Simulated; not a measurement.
# Photoemission of amorphous Al2O3, part 2 of 6

How wide do site differences make the core lines of amorphous Al2O3?

DFT, r2SCAN, plane-wave PAW, default files, scalar-relativistic.

So far: The starting structure; Relaxing the atoms.

## 3. Dynamics at 3500 K

A short run with the thermostat set to 3500 K, starting from rest and too brief to equilibrate, lets the random network rearrange; the cutoff and mesh are cut down, since only a plausible structure is wanted.

input.yaml reads:

```yaml
crystal:
  lattice:
    - [6.8943445962, 0.0, 0.0]
    - [0.0, 6.8943445962, 0.0]
    - [0.0, 0.0, 6.8943445962]
  atoms:
    - { symbol: Al, position: [0.7724109456, 0.7356962159, 0.5313541456] }
    - { symbol: Al, position: [0.1887975523, 0.1245140227, 0.2904575932] }
    - { symbol: Al, position: [1.0159233286, 0.7203520246, 0.239315735] }
    - { symbol: Al, position: [0.4309688239, 1.0519394443, 0.9059081129] }
    - { symbol: Al, position: [0.8058023017, 0.2105421291, 0.5703568443] }
    - { symbol: Al, position: [0.2817103271, 0.444301408, 0.9945105424] }
    - { symbol: Al, position: [0.634039204, 0.4494401363, 0.2381636903] }
    - { symbol: Al, position: [0.8820824251, 0.4385032905, 0.9020481947] }
    - { symbol: Al, position: [0.2706914846, 0.6954316899, 0.6193524607] }
    - { symbol: Al, position: [0.8386037603, 0.0682403584, -0.0031524886] }
    - { symbol: Al, position: [0.52783932, 0.6948670673, 0.8732918285] }
    - { symbol: Al, position: [0.5052553775, 0.0392244873, 0.4845267937] }
    - { symbol: O, position: [0.772186239, -0.0187476122, 0.4756431198] }
    - { symbol: O, position: [-0.0544774224, 0.2141944529, 0.7911561796] }
    - { symbol: O, position: [0.0559752952, 0.7285036974, 0.4970960353] }
    - { symbol: O, position: [-0.0057677418, 0.2856411818, 0.3903222423] }
    - { symbol: O, position: [0.783807785, 0.6387165278, 0.2933591382] }
    - { symbol: O, position: [0.351737881, 0.5024015973, 0.7625483715] }
    - { symbol: O, position: [0.4660611504, 0.5765556289, 0.1014154839] }
    - { symbol: O, position: [0.7573872693, 0.6065977173, 0.7626825616] }
    - { symbol: O, position: [0.5034849345, 0.7664281707, 0.5397577408] }
    - { symbol: O, position: [0.5585661673, 0.1484226419, 0.7188081556] }
    - { symbol: O, position: [0.0593075398, 0.5548286505, 0.0418859671] }
    - { symbol: O, position: [0.6037767356, 0.299066187, 0.4250760204] }
    - { symbol: O, position: [0.638699262, 0.9109318933, 0.9887437572] }
    - { symbol: O, position: [1.0201485355, 0.9616291518, 0.1475825764] }
    - { symbol: O, position: [0.1995805313, 0.3688546167, 0.4044121346] }
    - { symbol: O, position: [0.3025892739, 0.8488731538, 0.8333830117] }
    - { symbol: O, position: [0.2957944835, 0.202719422, 0.0572834297] }
    - { symbol: O, position: [0.7420946441, 0.3006001627, 0.0634477259] }
kpoints:
  mp_grid: { grid: [1, 1, 1] }
scf:
  occupations: { method: fermi_dirac, width: 0.1 }
  n_extra_bands: 21
hamiltonian:
  xc: r2scan
  pseudopotentials: { kind: paw }
output:
  forces: true
basis:
  ecutwfc: 320
md:
  timestep: 1.5
  n_steps: 150
  ensemble: nvt_langevin
  temperature: 3500
  seed: 0
```

On the command line:

```console
dft run input.yaml --threads 8 --pin off --max-ram 40960MiB --backend cuda --events-out ev --progress --plain --runs-dir out
```

Numbers of over 12 decimals in the logs are rounded to 6 here.

What it wrote:

```text
Warning: md: disabling space-group detection — thermal motion breaks the input geometry's symmetry, so no spatial operation reduces the k-mesh or symmetrises the density; time reversal is kept, so that k and −k are solved as one point where they differ and the mesh holds both, and exact exchange and, on two spinor components, a DFT+U term hold to it where the run has them: on two components no moment then forms, and  [...]
[...]
Crystal: 30 atoms, lattice volume = 327.702 Å³
Basis set: ecut = 320 eV, 4337 PW (Γ), exchange–correlation on 180×180×180 points (64 copies of the dense FFT grid, shifted against one another)
Bands: 93, of which v1, the nominal top of the filled ones, is band 72 counted from 1 (71 counted from 0)
Symmetry: 1 space group operations
k-points: 1
[...]
SCF iter   1: F=—  HF=-16750.873403 eV  |F-HF|=—  |Δ(HF+E_count)|=         —  Δρ=1.35e-2  dr2=2.55e-1  dr2_τ=1.97e0  ethr=1.77e-3  ⟨swp⟩=6.0  Hψ=416  notcnv=0  defer=7
[...]
SCF iter   2: F=—  HF=-16752.063708 eV  |F-HF|=—  |Δ(HF+E_count)|=    1.19e0  Δρ=7.92e-3  dr2=1.05e-1  dr2_τ=1.50e-2  ethr=1.77e-4  ⟨swp⟩=2.0  Hψ=187  notcnv=0  defer=12
[...]
SCF iter  10: F=-16752.049021 eV  HF=-16752.049021 eV  |F-HF|=3.18e-9  |Δ(HF+E_count)|=   1.55e-8  Δρ=1.74e-6  dr2=8.61e-9  dr2_τ=1.20e-9  ethr=2.08e-11  ⟨swp⟩=4.0  Hψ=286  notcnv=0
SCF 1 converged in 10 iterations: F = -16752.049021 eV  dr2 = 8.61e-9
[...]
md step     0: t =     0.00 fs  T =     0.0 K  F+E_penalty+E_count = -16752.04902103 eV  E_kin = 0.000000 eV  (10 SCF iters)
[...]
SCF 2 converged in 7 iterations: F = -16752.045549 eV  dr2 = 1.04e-8
[...]
SCF 4 converged in 8 iterations: F = -16751.941911 eV  dr2 = 1.21e-8
[...]
SCF 6 converged in 7 iterations: F = -16751.677999 eV  dr2 = 1.47e-8
[...]
SCF 8 converged in 7 iterations: F = -16751.347976 eV  dr2 = 1.07e-8
[...]
SCF 10 converged in 7 iterations: F = -16750.951164 eV  dr2 = 6.86e-9
[...]
SCF 12 converged in 7 iterations: F = -16750.492346 eV  dr2 = 9.68e-9
[...]
SCF 14 converged in 7 iterations: F = -16750.010890 eV  dr2 = 1.79e-8
[...]
SCF 16 converged in 7 iterations: F = -16749.681657 eV  dr2 = 1.12e-8
[...]
SCF 18 converged in 7 iterations: F = -16749.425978 eV  dr2 = 1.02e-8
[...]
SCF 20 converged in 7 iterations: F = -16749.038806 eV  dr2 = 2.50e-8
[...]
SCF 22 converged in 7 iterations: F = -16748.611916 eV  dr2 = 1.25e-8
[...]
SCF 24 converged in 8 iterations: F = -16748.324237 eV  dr2 = 4.69e-9
[...]
SCF 26 converged in 7 iterations: F = -16748.093347 eV  dr2 = 1.66e-8
[...]
SCF 28 converged in 7 iterations: F = -16747.822572 eV  dr2 = 8.46e-9
[...]
SCF 30 converged in 7 iterations: F = -16747.205191 eV  dr2 = 1.73e-8
[...]
SCF 31 converged in 9 iterations: F = -16746.731682 eV  dr2 = 6.86e-9
md step    30: t =    45.00 fs  T =  1354.2 K  F+E_penalty+E_count = -16746.73168178 eV  E_kin = 5.251271 eV  (9 SCF iters)
[...]
SCF 32 converged in 7 iterations: F = -16746.218825 eV  dr2 = 1.05e-8
md step    31: t =    46.50 fs  T =  1292.1 K  F+E_penalty+E_count = -16746.21882490 eV  E_kin = 5.010672 eV  (7 SCF iters)
[... from here on, the SCF cycles and remarks between the steps are left out ...]
md step    32: t =    48.00 fs  T =  1215.4 K  F+E_penalty+E_count = -16745.73835338 eV  E_kin = 4.713172 eV  (7 SCF iters)
md step    33: t =    49.50 fs  T =  1171.9 K  F+E_penalty+E_count = -16745.40737851 eV  E_kin = 4.544320 eV  (7 SCF iters)
md step    34: t =    51.00 fs  T =  1222.4 K  F+E_penalty+E_count = -16745.27216537 eV  E_kin = 4.740277 eV  (7 SCF iters)
md step    35: t =    52.50 fs  T =  1410.9 K  F+E_penalty+E_count = -16745.26570957 eV  E_kin = 5.471017 eV  (7 SCF iters)
md step    36: t =    54.00 fs  T =  1421.7 K  F+E_penalty+E_count = -16745.33696183 eV  E_kin = 5.513053 eV  (7 SCF iters)
md step    37: t =    55.50 fs  T =  1484.5 K  F+E_penalty+E_count = -16745.43771655 eV  E_kin = 5.756749 eV  (7 SCF iters)
md step    38: t =    57.00 fs  T =  1582.7 K  F+E_penalty+E_count = -16745.59343349 eV  E_kin = 6.137339 eV  (7 SCF iters)
md step    39: t =    58.50 fs  T =  1636.8 K  F+E_penalty+E_count = -16745.80441507 eV  E_kin = 6.347129 eV  (8 SCF iters)
md step    40: t =    60.00 fs  T =  1913.2 K  F+E_penalty+E_count = -16745.97018228 eV  E_kin = 7.419036 eV  (9 SCF iters)
md step    41: t =    61.50 fs  T =  2127.4 K  F+E_penalty+E_count = -16745.98257914 eV  E_kin = 8.249784 eV  (7 SCF iters)
md step    42: t =    63.00 fs  T =  2142.2 K  F+E_penalty+E_count = -16745.82181972 eV  E_kin = 8.306929 eV  (7 SCF iters)
md step    43: t =    64.50 fs  T =  2242.4 K  F+E_penalty+E_count = -16745.55646553 eV  E_kin = 8.695685 eV  (8 SCF iters)
md step    44: t =    66.00 fs  T =  2043.8 K  F+E_penalty+E_count = -16745.16882158 eV  E_kin = 7.925331 eV  (8 SCF iters)
md step    45: t =    67.50 fs  T =  1936.4 K  F+E_penalty+E_count = -16744.78632105 eV  E_kin = 7.508963 eV  (7 SCF iters)
md step    46: t =    69.00 fs  T =  1716.8 K  F+E_penalty+E_count = -16744.54827523 eV  E_kin = 6.657363 eV  (8 SCF iters)
md step    47: t =    70.50 fs  T =  1815.9 K  F+E_penalty+E_count = -16744.46419213 eV  E_kin = 7.041844 eV  (7 SCF iters)
md step    48: t =    72.00 fs  T =  1749.1 K  F+E_penalty+E_count = -16744.42885407 eV  E_kin = 6.782813 eV  (7 SCF iters)
md step    49: t =    73.50 fs  T =  1837.8 K  F+E_penalty+E_count = -16744.46311734 eV  E_kin = 7.126772 eV  (7 SCF iters)
md step    50: t =    75.00 fs  T =  2039.6 K  F+E_penalty+E_count = -16744.57326781 eV  E_kin = 7.909190 eV  (9 SCF iters)
md step    51: t =    76.50 fs  T =  2172.6 K  F+E_penalty+E_count = -16744.60743779 eV  E_kin = 8.425030 eV  (8 SCF iters)
[...]
SCF iter   1: F=—  HF=-16744.511953 eV  |F-HF|=—  |Δ(HF+E_count)|=         —  Δρ=1.27e-3  dr2=2.30e-3  dr2_τ=1.32e-2  ethr=1.80e-5  ⟨swp⟩=4.0  Hψ=273  notcnv=0  defer=12
[...]
SCF iter   7: F=-16744.512691 eV  HF=-16744.512691 eV  |F-HF|=1.42e-10  |Δ(HF+E_count)|=   1.37e-8  Δρ=2.29e-6  dr2=1.28e-8  dr2_τ=1.46e-9  ethr=2.08e-11  ⟨swp⟩=4.0  Hψ=295  notcnv=0
SCF 53 converged in 7 iterations: F = -16744.512691 eV  dr2 = 1.28e-8
md step    52: t =    78.00 fs  T =  2335.2 K  F+E_penalty+E_count = -16744.51269064 eV  E_kin = 9.055603 eV  (7 SCF iters)
[...]
SCF iter   1: F=—  HF=-16744.377661 eV  |F-HF|=—  |Δ(HF+E_count)|=         —  Δρ=1.37e-3  dr2=2.59e-3  dr2_τ=1.72e-2  ethr=1.60e-5  ⟨swp⟩=3.0  Hψ=251  notcnv=0  defer=12
[...]
SCF iter   2: F=—  HF=-16744.378640 eV  |F-HF|=—  |Δ(HF+E_count)|=   9.79e-4  Δρ=5.66e-4  dr2=5.86e-4  dr2_τ=5.17e-5  ethr=1.80e-6  ⟨swp⟩=2.0  Hψ=161  notcnv=0  defer=12
[...]
SCF iter   4: F=—  HF=-16744.378596 eV  |F-HF|=—  |Δ(HF+E_count)
```

It took 26 s on 1 × NVIDIA GB200 with 8 threads of Arm Neoverse V2, shared host; peak memory 1 GiB.

In the SCF lines HF is the Harris–Foulkes energy and dr2 the Hartree energy of the density residual, in eV; the loop may stop once dr2 is under the threshold and the program's other checks hold. Hψ counts applications of the Hamiltonian.

Rows from the run:

```csv
time (fs),T (K),potential (meV/atom)
0.0,0,0.0
15.0,737,43.8
30.0,1232,107.7
45.0,1354,177.2
60.0,1913,202.6
75.0,2040,249.2
90.0,2238,273.1
105.0,2457,284.2
120.0,1899,322.8
135.0,2876,285.9
150.0,3456,249.2
165.0,2301,329.3
180.0,2924,363.8
195.0,2946,363.3
210.0,2745,352.9
225.0,2612,376.5
```

Mean square displacement at the end: Al 0.29 Å², O 0.33 Å².

Positions (Å) and forces (eV/Å) at 225.0 fs:

```xyz
30
Lattice="6.894 0.000 0.000 0.000 6.894 0.000 0.000 0.000 6.894" Properties=species:S:1:pos:R:3:forces:R:3 pbc="T T T"
Al    6.291    5.496    3.161   -1.858   -2.656   -0.978
Al    1.449    1.728    1.525   -0.280   -1.564   -2.185
Al    7.702    5.594    0.923   -0.002    1.610    1.069
Al    3.246    7.441    5.682   -2.914    3.719    0.164
Al    5.683    1.698    3.851    4.832    1.028   -2.615
Al    2.557    3.394    6.149   -0.219   -0.054   -0.923
Al    4.669    3.854    1.294    0.161    1.479    0.097
Al    6.378    3.806    5.931    2.799   -5.377    1.558
Al    2.490    4.411    3.389    0.807   -1.347   -0.418
Al    5.741    0.937   -0.568    5.223    2.180    4.113
Al    4.291    5.523    5.658    2.694   -2.578   -2.625
Al    3.791    0.008    2.436    0.700   -2.408   -0.228
O     5.555    0.056    3.152   -1.819    3.986   -1.407
O     0.203    1.831    5.168   -3.156    1.836   -1.629
O     1.049    5.486    3.038    2.957   -0.777   -1.287
O    -0.047    2.468    2.245    7.063   -1.371   -0.047
O     6.150    5.070    1.385   -1.561   -1.602   -0.830
O     3.076    3.143    4.506   -0.181    2.527    2.465
O     3.586    4.717    0.005   -1.233   -5.810    1.744
O     5.751    4.786    4.720   -1.273    1.158    1.348
O     4.050    5.006    2.636   -0.937   -0.251   -1.503
O     4.730    1.132    5.030   -4.599   -0.546   -0.117
O     1.061    4.316   -0.266   -0.091   -0.328   -1.142
O     5.607    2.779    2.346   -7.788   -0.156    4.162
O     4.442    6.723    6.995    0.589    2.118   -1.486
O     7.317    7.308    0.401    0.417   -1.460    1.260
O     2.269    2.941    2.357    1.221    1.208   -2.433
O     3.066    6.059    4.501    0.106    1.848    2.585
O     2.536    1.752   -0.226   -0.906    0.171    1.987
O     5.461    2.600    0.068   -0.751    3.417   -0.700
```

From the last frames. The pair distribution g(r) by r; read off at these points:

```csv
r (Å),O–O,O–Al,Al–Al
0.03,0,0,0
0.15,0,0,0
0.27,0,0,0
0.39,0,0,0
0.57,0,0,0
0.69,0,0,0
0.81,0,0,0
0.94,0,0,0
1.06,0,0,0
1.18,0,0,0
1.30,0.198,0,0
1.42,0.166,0,0
1.60,0,1.37,0
1.72,0.113,5.25,0
1.84,0.0985,5.62,0
1.96,0.0868,2.08,0
2.08,0.0770,0.751,0
2.20,0.413,0.103,0.310
2.32,0.989,0.325,0.139
2.50,1.01,0.120,0.599
2.56,2.54,0.304,0.571
2.62,2.52,0.291,1.63
2.74,1.99,0.199,0.697
2.81,2.25,0.318,1.43
2.87,1.58,0.183,2.19
2.93,1.99,0.614,2.37
2.99,1.61,1.07,2.44
3.05,1.94,0.701,2.75
3.11,1.80,0.855,1.56
3.23,1.09,0.672,1.15
3.41,0.459,1.06,0.711
3.53,0.884,0.884,1.02
3.65,0.501,1.15,1.01
3.77,0.516,1.21,1.32
3.89,0.705,1.54,0.644
3.95,1.20,1.49,0.817
4.01,0.663,1.32,1.21
4.13,0.840,1.38,0.967
4.25,0.572,1.37,0.788
4.43,0.797,1.02,1.72
4.55,1.14,1.06,0.687
4.68,1.43,0.996,0.824
4.80,1.42,0.816,1.08
```

Beyond half the shortest lattice vector, 3.4 Å, g(r) counts periodic images.

Numbers from this step:

```
free energy       : -16740.7541 eV
Fermi energy      : 7.573 eV
gap by band count : 2.769 eV
```

(Part 2 of 6 ends here.)

[Logs are printed without paths, hosts, clocks, repeated set-up lines and the standing remarks that a program may print on its own settings, such as how far it seeks lower states.]

[Hosts, paths, dates, database ids (printed as entryN), source tags and the programs' standing remarks are cut or masked in the printed files.]

[Maps of the electrostatic potential energy from the program leave out the sawtooth potential of an applied field or a dipole correction, so their vacuum need not be flat; work functions include it.]
